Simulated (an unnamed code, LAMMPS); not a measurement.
# Molecular dynamics of glassy 58SiO2-12Al2O3-15BaO-15Li2O (mol %) (102 atoms), part 2 of 3

Wanted: a short trajectory of glassy 58SiO2-12Al2O3-15BaO-15Li2O (mol %) (102 atoms) with its pair distributions.

unnamed code; Kohn-Sham DFT, RPBE, PAW (set soft_2), plane waves.

The cell: 19 Si, 8 Al, 5 Ba, 10 Li and 60 O. The quench rate of 10 K/ps far exceeds what a furnace or splat quench reaches. The starting topology of bonds comes from the classical model. Sampling is at Γ alone, for a cell whose shortest periodic width is 11 Å. No spin–orbit coupling is included.

So far. Step 3 (Dynamics at 600 K): Over the second half of 202 fs the temperature averages 554 K with swings of 28 K r.m.s. The conserved energy stays within 0.084 meV/atom, peak to peak. From first frame to last Li has the largest mean square displacement, 0.48 Å² at the end; the farthest move is 1.29 Å. The run spans 0.20 ps, too short for its means to be equilibrium values.

## Step 4: Local order late in the run

The g(r) is a mean over the second half; what follows it is taken at the last frame.

Density 3.14 g/cm³, 12.80 Å³ an atom.

Mean of 14 frames. Pair distribution functions g(r), in bins of 0.2 Å:

| r (Å) | total | O-O | O-Si | O-Li | O-Al | O-Ba | Si-Si |
| --- | --- | --- | --- | --- | --- | --- | --- |
| 1.50 | 0.57 | 0.00 | 2.62 | 0.00 | 0.00 | 0.00 | 0.00 |
| 1.70 | 2.90 | 0.00 | 9.81 | 0.89 | 6.95 | 0.00 | 0.00 |
| 1.90 | 0.77 | 0.00 | 0.30 | 2.89 | 3.99 | 0.00 | 0.00 |
| 2.10 | 0.26 | 0.00 | 0.02 | 2.23 | 0.00 | 0.00 | 0.00 |
| 2.30 | 0.21 | 0.07 | 0.01 | 1.46 | 0.00 | 0.20 | 0.00 |
| 2.50 | 0.67 | 1.27 | 0.03 | 0.74 | 0.00 | 1.66 | 0.00 |
| 2.70 | 1.48 | 3.45 | 0.04 | 0.58 | 0.17 | 1.58 | 0.00 |
| 2.90 | 1.19 | 1.96 | 0.07 | 0.57 | 0.27 | 2.19 | 1.39 |
| 3.10 | 1.03 | 1.02 | 0.26 | 0.59 | 0.49 | 1.98 | 2.90 |
| 3.30 | 0.96 | 0.66 | 0.70 | 0.72 | 0.75 | 1.54 | 1.82 |
| 3.50 | 0.92 | 0.58 | 1.11 | 1.12 | 1.07 | 0.72 | 0.15 |
| 3.70 | 1.00 | 0.74 | 1.21 | 1.00 | 1.40 | 1.07 | 0.31 |
| 3.90 | 0.98 | 0.77 | 1.31 | 1.01 | 1.18 | 0.87 | 0.88 |
| 4.10 | 1.16 | 0.75 | 2.04 | 1.25 | 1.42 | 0.55 | 0.52 |
| 4.30 | 1.11 | 0.77 | 1.72 | 1.33 | 1.67 | 0.97 | 0.65 |
| 4.50 | 0.99 | 0.79 | 1.19 | 1.15 | 1.40 | 1.15 | 0.62 |
| 4.70 | 0.98 | 1.08 | 0.82 | 1.11 | 0.70 | 1.24 | 1.02 |
| 4.90 | 0.93 | 1.21 | 0.55 | 1.02 | 0.55 | 1.07 | 1.35 |
| 5.10 | 1.00 | 1.36 | 0.53 | 0.82 | 0.79 | 1.23 | 2.01 |
| 5.30 | 0.96 | 1.27 | 0.61 | 0.78 | 0.80 | 1.05 | 1.12 |

Bonds by pair of elements; cutoffs follow the first minimum of g(r), held within bounds set by covalent radii, and pairs that aren't listed don't count as bonded:

| pair A-B | cutoff (Å) | bonds | mean length (Å) | spread (Å) | shortest (Å) | B about A | A about B |
| --- | --- | --- | --- | --- | --- | --- | --- |
| O-Si | 2.16 | 77 | 1.66 | 0.062 | 1.55 | 1.28 | 4.05 |
| O-Li | 2.58 | 39 | 2.10 | 0.214 | 1.79 | 0.65 | 3.9 |
| O-Al | 2.27 | 32 | 1.78 | 0.07 | 1.64 | 0.533 | 4 |
| O-Ba | 3.52 | 46 | 2.96 | 0.272 | 2.46 | 0.767 | 9.2 |

The cutoff for O-Ba falls short of the minimum of g(r), so counts run low and odd coordinations can be artefacts.

How many atoms have how many bonded neighbours:

| element | mean | 2 | 3 | 4 | 5 | 7 | 9 | 10 | 11 |
| --- | --- | --- | --- | --- | --- | --- | --- | --- | --- |
| Al | 4 | 0 | 0 | 8 | 0 | 0 | 0 | 0 | 0 |
| Ba | 9.2 | 0 | 0 | 0 | 0 | 1 | 2 | 1 | 1 |
| Li | 3.9 | 0 | 2 | 7 | 1 | 0 | 0 | 0 | 0 |
| O | 3.23 | 10 | 28 | 20 | 2 | 0 | 0 | 0 | 0 |
| Si | 4.05 | 0 | 0 | 18 | 1 | 0 | 0 | 0 | 0 |

Bond angles, per cent of each kind in bins of 5°:

| angle (°) | O-Si-O | Ba-O-Si | O-Li-O | O-Al-O | Li-O-Si |
| --- | --- | --- | --- | --- | --- |
| 60–65 | 0.0 | 0.0 | 3.5 | 0.0 | 0.0 |
| 65–70 | 0.0 | 0.0 | 3.5 | 0.0 | 0.0 |
| 70–75 | 0.0 | 3.5 | 1.7 | 0.0 | 0.0 |
| 75–80 | 0.8 | 1.7 | 3.5 | 0.0 | 0.0 |
| 80–85 | 0.0 | 5.2 | 8.6 | 0.0 | 0.0 |
| 85–90 | 0.8 | 12.1 | 1.7 | 0.0 | 8.1 |
| 90–95 | 4.2 | 12.1 | 3.5 | 0.0 | 2.7 |
| 95–100 | 11.0 | 10.3 | 6.9 | 16.7 | 8.1 |
| 100–105 | 15.3 | 13.8 | 8.6 | 22.9 | 16.2 |
| 105–110 | 24.6 | 12.1 | 12.1 | 12.5 | 10.8 |
| 110–115 | 19.5 | 12.1 | 12.1 | 16.7 | 16.2 |
| 115–120 | 13.6 | 5.2 | 10.3 | 25.0 | 10.8 |
| 120–125 | 6.8 | 1.7 | 3.5 | 4.2 | 18.9 |
| 125–130 | 1.7 | 1.7 | 5.2 | 2.1 | 2.7 |
| 130–135 | 0.8 | 1.7 | 1.7 | 0.0 | 0.0 |
| 135–140 | 0.0 | 3.5 | 3.5 | 0.0 | 2.7 |
| 140–145 | 0.0 | 3.5 | 1.7 | 0.0 | 0.0 |
| 145–150 | 0.0 | 0.0 | 0.0 | 0.0 | 0.0 |
| 150–155 | 0.0 | 0.0 | 1.7 | 0.0 | 0.0 |
| 155–160 | 0.0 | 0.0 | 3.5 | 0.0 | 0.0 |
| 160–165 | 0.0 | 0.0 | 3.5 | 0.0 | 0.0 |
| 165–170 | 0.8 | 0.0 | 0.0 | 0.0 | 0.0 |
| 170–175 | 0.0 | 0.0 | 0.0 | 0.0 | 2.7 |

Bond angles (no mean is given where the spread exceeds 20°):

| angle | count | mean (°) | spread (°) |
| --- | --- | --- | --- |
| O-Si-O | 118 | 109 | 10.5 |
| Ba-O-Si | 58 | 103 | 16.2 |
| O-Li-O | 58 | - | - |
| O-Al-O | 48 | 109 | 8.3 |
| Li-O-Si | 37 | 112 | 16 |

Oxygen atoms by the number of network formers (Si, P, Ge, B, Al, As, Ga) bound to them:

| network formers bound to O | O atoms | per cent |
| --- | --- | --- |
| 0 | 0 | 0 |
| 1 | 12 | 20 |
| 2 | 47 | 78.3 |
| 3 | 1 | 1.7 |

Network units: each former by its oxygen neighbours and how many of them bridge to another former:

| former | O neighbours | bridging O | atoms |
| --- | --- | --- | --- |
| Si | 4 | 2 | 2 |
| Si | 4 | 3 | 6 |
| Si | 4 | 4 | 10 |
| Si | 5 | 5 | 1 |
| Al | 4 | 3 | 2 |
| Al | 4 | 4 | 6 |

Bond length by coordination (bonds to H left out):

| element | coordination | atoms | mean bond length (Å) |
| --- | --- | --- | --- |
| Ba | 7 | 1 | 2.98 |
| Ba | 9 | 2 | 2.92 |
| Ba | 10 | 1 | 2.95 |
| Ba | 11 | 1 | 3.01 |
| Li | 3 | 2 | 2.01 |
| Li | 4 | 7 | 2.12 |
| Li | 5 | 1 | 2.10 |
| O | 2 | 10 | 1.69 |
| O | 3 | 28 | 2.00 |
| O | 4 | 20 | 2.22 |
| O | 5 | 2 | 2.27 |
| Si | 4 | 18 | 1.65 |
| Si | 5 | 1 | 1.75 |

Rings of the network by King's shortest-path rule, up to 12 atoms, one path for each pair of neighbours; H, halogens, alkali and alkaline-earth atoms are left out, and the last column divides by all other atoms, bonded or not:

| ring size (atoms) | rings | per network atom |
| --- | --- | --- |
| 6 | 3 | 0.034 |
| 8 | 8 | 0.092 |
| 10 | 1 | 0.011 |
| 12 | 10 | 0.115 |

The O-Si-O angle averages 109° with a spread of 10°. 78 % of the oxygens bridge two formers (Si and Al) and 20 % are non-bridging; 2 % join three. The commonest Si unit has 4 oxygens, 4 of them shared with other formers (10 of 19 atoms). Rings of 12 atoms are the most common (45 % of those counted); sizes run from 6 to 12, where the search stops.

## Step 5: Single point at the last frame

The last frame is solved once more, with the analyses that the dynamics left out.

Contents of input.yaml:

```yaml
crystal:
  lattice:
    - [10.93005, 0.0, 0.0]
    - [0.0, 10.93005, 0.0]
    - [0.0, 0.0, 10.93005]
  atoms:
    - { symbol: Si, position: [0.8675, 0.18507, 0.40583] }
    - { symbol: Si, position: [0.66434, 0.78474, 0.62245] }
    - { symbol: Si, position: [0.86719, 0.81732, 0.82738] }
    - { symbol: Si, position: [0.12811, 0.0416, 0.04186] }
    - { symbol: Si, position: [0.16561, 0.45561, 0.85124] }
    - { symbol: Si, position: [0.39326, 0.47207, 0.24344] }
    - { symbol: Si, position: [0.49227, 0.05881, 0.74827] }
    - { symbol: Si, position: [0.18882, 0.29053, 0.19022] }
    - { symbol: Si, position: [0.71488, 0.199, 0.81271] }
    - { symbol: Si, position: [0.64054, 0.59217, 0.45061] }
    - { symbol: Si, position: [0.09203, 0.71055, 0.7174] }
    - { symbol: Si, position: [0.63085, 0.05029, 0.49498] }
    - { symbol: Si, position: [0.38838, 0.75351, 0.4045] }
    - { symbol: Si, position: [0.31571, 0.25299, 0.67604] }
    - { symbol: Si, position: [0.06483, 0.55532, 0.18518] }
    - { symbol: Si, position: [0.6857, 0.45534, 0.93912] }
    - { symbol: Si, position: [0.7001, 0.83621, 0.06858] }
    - { symbol: Si, position: [0.60705, 0.05298, 0.20145] }
    - { symbol: Si, position: [0.96519, 0.07223, 0.80753] }
    - { symbol: Al, position: [0.08899, 0.13666, 0.55488] }
    - { symbol: Al, position: [0.57441, 0.31698, 0.56741] }
    - { symbol: Al, position: [0.77238, 0.57963, 0.19159] }
    - { symbol: Al, position: [0.6337, 0.28559, 0.30617] }
    - { symbol: Al, position: [0.02357, 0.99039, 0.31836] }
    - { symbol: Al, position: [0.19225, 0.56876, 0.42577] }
    - { symbol: Al, position: [0.29402, 0.62857, 0.02385] }
    - { symbol: Al, position: [0.28515, 0.88051, 0.84967] }
    - { symbol: Ba, position: [0.90289, 0.29232, 0.05453] }
    - { symbol: Ba, position: [0.347, 0.05572, 0.35154] }
    - { symbol: Ba, position: [0.92278, 0.44641, 0.62608] }
    - { symbol: Ba, position: [0.4141, 0.55439, 0.71896] }
    - { symbol: Ba, position: [0.44132, 0.26281, 0.99148] }
    - { symbol: Li, position: [0.24426, 0.34949, 0.46618] }
    - { symbol: Li, position: [0.52734, 0.7974, 0.85273] }
    - { symbol: Li, position: [0.42006, 0.86404, 0.10874] }
    - { symbol: Li, position: [0.54036, 0.63124, 0.09742] }
    - { symbol: Li, position: [0.79612, 0.89229, 0.32096] }
    - { symbol: Li, position: [0.09246, 0.80873, 0.47302] }
    - { symbol: Li, position: [0.16329, 0.79293, 0.22614] }
    - { symbol: Li, position: [0.91329, 0.73386, 0.44645] }
    - { symbol: Li, position: [0.93742, 0.55723, 0.93576] }
    - { symbol: Li, position: [0.3235, 0.81924, 0.61826] }
    - { symbol: O, position: [0.72769, 0.69362, 0.53084] }
    - { symbol: O, position: [0.15912, 0.18903, 0.07573] }
    - { symbol: O, position: [0.18507, 0.21845, 0.31774] }
    - { symbol: O, position: [0.68663, 0.27726, 0.68784] }
    - { symbol: O, position: [0.01815, 0.71242, 0.59595] }
    - { symbol: O, position: [0.5775, 0.21278, 0.44593] }
    - { symbol: O, position: [0.67278, 0.4965, 0.0864] }
    - { symbol: O, position: [0.19671, 0.8211, 0.72898] }
    - { symbol: O, position: [0.60725, 0.48045, 0.53206] }
    - { symbol: O, position: [0.81833, 0.82827, 0.96656] }
    - { symbol: O, position: [0.69448, 0.28998, 0.93512] }
    - { symbol: O, position: [0.43084, 0.9366, 0.79832] }
    - { symbol: O, position: [0.24323, 0.99227, 0.96377] }
    - { symbol: O, position: [0.10787, 0.40922, 0.17173] }
    - { symbol: O, position: [0.57084, 0.80134, 0.01098] }
    - { symbol: O, position: [0.85204, 0.16208, 0.82037] }
    - { symbol: O, position: [0.73727, 0.74365, 0.17611] }
    - { symbol: O, position: [0.09585, 0.63065, 0.30505] }
    - { symbol: O, position: [0.11434, 0.01073, 0.46691] }
    - { symbol: O, position: [0.24113, 0.21095, 0.55376] }
    - { symbol: O, position: [0.65099, 0.19655, 0.18659] }
    - { symbol: O, position: [0.02241, 0.41727, 0.88293] }
    - { symbol: O, position: [0.15154, 0.57998, 0.75608] }
    - { symbol: O, position: [0.23035, 0.34816, 0.75847] }
    - { symbol: O, position: [0.96112, 0.85066, 0.33965] }
    - { symbol: O, position: [0.41072, 0.8805, 0.4914] }
    - { symbol: O, position: [0.33093, 0.34906, 0.1717] }
    - { symbol: O, position: [0.36827, 0.14984, 0.7796] }
    - { symbol: O, position: [0.92623, 0.11836, 0.28148] }
    - { symbol: O, position: [0.61117, 0.99635, 0.34503] }
    - { symbol: O, position: [0.13355, 0.63107, 0.07567] }
    - { symbol: O, position: [0.27468, 0.69922, 0.4771] }
    - { symbol: O, position: [0.47469, 0.04438, 0.13873] }
    - { symbol: O, position: [0.73483, 0.56231, 0.34256] }
    - { symbol: O, position: [0.54466, 0.46464, 0.89381] }
    - { symbol: O, position: [0.34328, 0.75194, 0.93813] }
    [... 18 atom lines left out ...]
    - { symbol: O, position: [0.90912, 0.94363, 0.7573] }
    - { symbol: O, position: [0.67087, 0.92415, 0.5598] }
    - { symbol: O, position: [0.79706, 0.50977, 0.85965] }
    - { symbol: O, position: [0.98372, 0.71757, 0.82785] }
    - { symbol: O, position: [0.99784, 0.06696, 0.95326] }
    - { symbol: O, position: [0.12393, 0.4695, 0.51683] }
kpoints:
  mp_grid: { grid: [1, 1, 1] }
hamiltonian:
  xc: rpbe
scf:
  occupations: { method: fermi_dirac, width: 0.05 }
output:
  forces: true
  stress: true
  populations: true
  dos:
    method: { smearing: { sigma: 0.08 } }
    de: 0.1
    projected: { site_lists: { Al: [Al], Ba: [Ba], Li: [Li], O: [O], Si: [Si] } }
  eigenvalues: true
  write_density: true
  write_potential: true
  volumetric_format: npy
```

Run with:

```sh
$ dft run input.yaml --threads 4 --pin off --max-ram 8192MiB --backend cpu --events-out ev --progress --plain --runs-dir out
```

Numbers of over 12 decimals in the logs are rounded to 6 here.

The program printed:

```text
[...]
Crystal: 102 atoms, lattice volume = 1305.769 Å³
Basis set: ecut = 420 eV, 25533 PW (Γ), exchange–correlation on 150×150×150 points (8 copies of the dense FFT grid, shifted against one another)
Bands: 372, of which v1, the nominal top of the filled ones, is band 270 counted from 1 (269 counted from 0)
Symmetry: 1 space group operations
[...]
k-points: 1
[...]
SCF iter   1: F=—  HF=-82583.386207 eV  |F-HF|=—  |Δ(HF+E_count)|=         —  Δρ=4.30e-3  dr2=2.56e-1  ethr=1.77e-3  ⟨swp⟩=6.0  Hψ=1749  notcnv=0  defer=81
[...]
SCF iter  10: F=-82583.366890 eV  HF=-82583.366890 eV  |F-HF|=1.65e-8  |Δ(HF+E_count)|=   1.28e-8  Δρ=1.19e-6  dr2=1.88e-8  ethr=1.85e-11  ⟨swp⟩=8.0  Hψ=2097  notcnv=0
SCF 1 converged in 10 iterations: F = -82583.366890 eV  dr2 = 1.88e-8
[...]
SCF converged after 10 iterations
Free energy (F): -82583.366890 eV
[...]
Internal energy: -82583.366890 eV  (E = F + TS)
E sigma→0 (E₀):  -82583.366890 eV
Fermi energy:    6.947996 eV
[...]
--- Forces (eV/Å), atoms counted from 1 ---
  atom   1  Si     0.90170920     1.27167612     0.70875554
  atom   2  Si    -1.96211468     2.86422007     2.93109738
  atom   3  Si    -1.63223873    -0.28390165    -0.54033591
  atom   4  Si    -0.72000855     1.21037558     0.94856796
  atom   5  Si    -0.85276518    -0.90817396    -1.73074109
  atom   6  Si     2.51121554    -2.81857116    -0.82193483
  atom   7  Si    -1.44171732     0.60449466    -0.62830249
  atom   8  Si     1.67077802    -2.32278211     1.26615352
  atom   9  Si    -2.16377892     3.81012737    -1.05857289
  atom  10  Si     0.96292784     1.72652984    -1.52692273
  atom  11  Si    -0.43759391     0.27125549     1.87073308
  atom  12  Si     1.07937567     0.87914515    -1.23271703
  atom  13  Si     3.19527718     3.76783996    -0.90275517
  atom  14  Si    -1.77108270    -0.28118247     1.90825997
[...]
atom 101  O      2.09180778    -1.07894938     2.33171388
  atom 102  O     -0.50855480    -1.05471721     0.65613141
  max |Σ_I F_I| component: 5.26e-5 eV/Å
--- Stress (GPa, compression-positive) ---
        4.468544      -0.230655      -0.644466
       -0.230657       5.865626       0.842310
       -0.644466       0.842288       3.417804
  P = ⅓ Tr σ = 4.5840 GPa (45.840 kbar)
--- Band table (eV) ---
[...]
--- Löwdin populations: 102 sites ---
  site symbol       q [e]
     0     Si      2.3511
     1     Si      2.2937
     2     Si      2.2609
[...]
101      O      7.0916
  spilling = 0.012343 (of n_electrons = 540.000000)
```

The job ended after 27 s (4 threads of Arm Neoverse V1, shared host; peak memory 1.7 GiB).

Read from the output:

```
free energy                                      : -82583.3669 eV
free energy per atom                             : -809.6409 eV/atom
SCF cycles                                       : 10
pressure                                         : 4.584 GPa
r.m.s. force component                           : 1.144 eV/Å
longest force                                    : 5.022 eV/Å
Fermi energy                                     : 6.948 eV
gap (highest filled to lowest empty level) : 3.549 eV
spilling of the projection                       : 0.01234
```

Length of the force by element:

| element | coordination | atoms | mean length of the force (eV/Å) | spread | least | most |
| --- | --- | --- | --- | --- | --- | --- |
| Al | all | 8 | 2.41 | 0.848 | 1.49 | 4.18 |
| Ba | all | 5 | 0.615 | 0.268 | 0.194 | 0.978 |
| Li | all | 10 | 0.784 | 0.335 | 0.294 | 1.17 |
| O | all | 60 | 1.57 | 0.849 | 0.150 | 3.80 |
| Si | all | 19 | 2.55 | 1.13 | 0.519 | 5.02 |

Löwdin charges by element (they lack the spilled electrons, 0.065 e an atom on average):

| element | coordination | atoms | mean charge (e) | spread | least | most |
| --- | --- | --- | --- | --- | --- | --- |
| Al | all | 8 | 1.28 | 0.0538 | 1.19 | 1.34 |
| Ba | all | 5 | 1.90 | 0.0151 | 1.88 | 1.92 |
| Li | all | 10 | 0.806 | 0.0175 | 0.778 | 0.835 |
| O | all | 60 | -0.882 | 0.0769 | -1.13 | -0.767 |
| Si | all | 19 | 1.67 | 0.0586 | 1.53 | 1.75 |

Density of states as counts of states in windows of 1 eV (from the Fermi level), total and the larger projections:

| from (eV) | to (eV) | total | O p | Si p | Ba p |
| --- | --- | --- | --- | --- | --- |
| -18 | -17 | 4.9 | 0.1 | 0.2 | 0.1 |
| -17 | -14 | 0.0 | 0.0 | 0.0 | 0.0 |
| -14 | -13 | 13.4 | 0.5 | 0.1 | 12.6 |
| -13 | -12 | 16.8 | 1.0 | 0.1 | 15.2 |
| -12 | -11 | 7.6 | 5.0 | 0.4 | 0.1 |
| -11 | -10 | 11.2 | 7.6 | 0.6 | 0.1 |
| -10 | -9 | 11.9 | 8.4 | 1.1 | 0.1 |
| -9 | -8 | 27.2 | 20.3 | 3.5 | 0.1 |
| -8 | -7 | 31.6 | 24.4 | 3.7 | 0.1 |
| -7 | -6 | 42.1 | 34.2 | 3.3 | 0.2 |
| -6 | -5 | 64.0 | 56.3 | 2.3 | 0.3 |
| -5 | -4 | 66.2 | 61.2 | 1.4 | 0.3 |
| -4 | -3 | 69.6 | 65.7 | 0.9 | 0.2 |
| -3 | -2 | 25.4 | 23.9 | 0.3 | 0.1 |
| -2 | -1 | 3.0 | 2.8 | 0.0 | 0.0 |
| -1 | 1 | 0.0 | 0.0 | 0.0 | 0.0 |
| 1 | 2 | 2.0 | 0.1 | 0.1 | 0.0 |
| 2 | 3 | 1.0 | 0.1 | 0.1 | 0.0 |
| 3 | 4 | 24.1 | 2.3 | 3.0 | 0.0 |
| 4 | 5 | 38.3 | 3.3 | 6.0 | 0.0 |

The curve was stored every 0.100 eV, coarse against its broadening of 0.08 eV, so these counts are rough.

Between -26 and -18 eV lie 115 more states.

The stored curve holds about 510 of the 540 electrons; the rest, give or take the few that broadening carries across the Fermi level, lie in deeper levels below its range.

The levels nearest the highest filled one (over half full), pooled over k-points and spins:

| level less the highest filled one (eV) | occupation |
| --- | --- |
| -0.661 | 2 |
| -0.620 | 2 |
| -0.581 | 2 |
| -0.378 | 2 |
| -0.228 | 2 |
| 0 | 2 |
| 3.55 | 0 |
| 4.77 | 0 |
| 4.97 | 0 |
| 5.03 | 0 |
| 5.13 | 0 |
| 5.27 | 0 |

[end of part 2 of 3]

[Logs are printed without paths, hosts, clocks, repeated set-up lines and the standing remarks that a program may print on its own settings, such as how far it seeks lower states.]

[Hosts, paths, dates, database ids (printed as entryN), source tags and the programs' standing remarks are cut or masked in the printed files.]
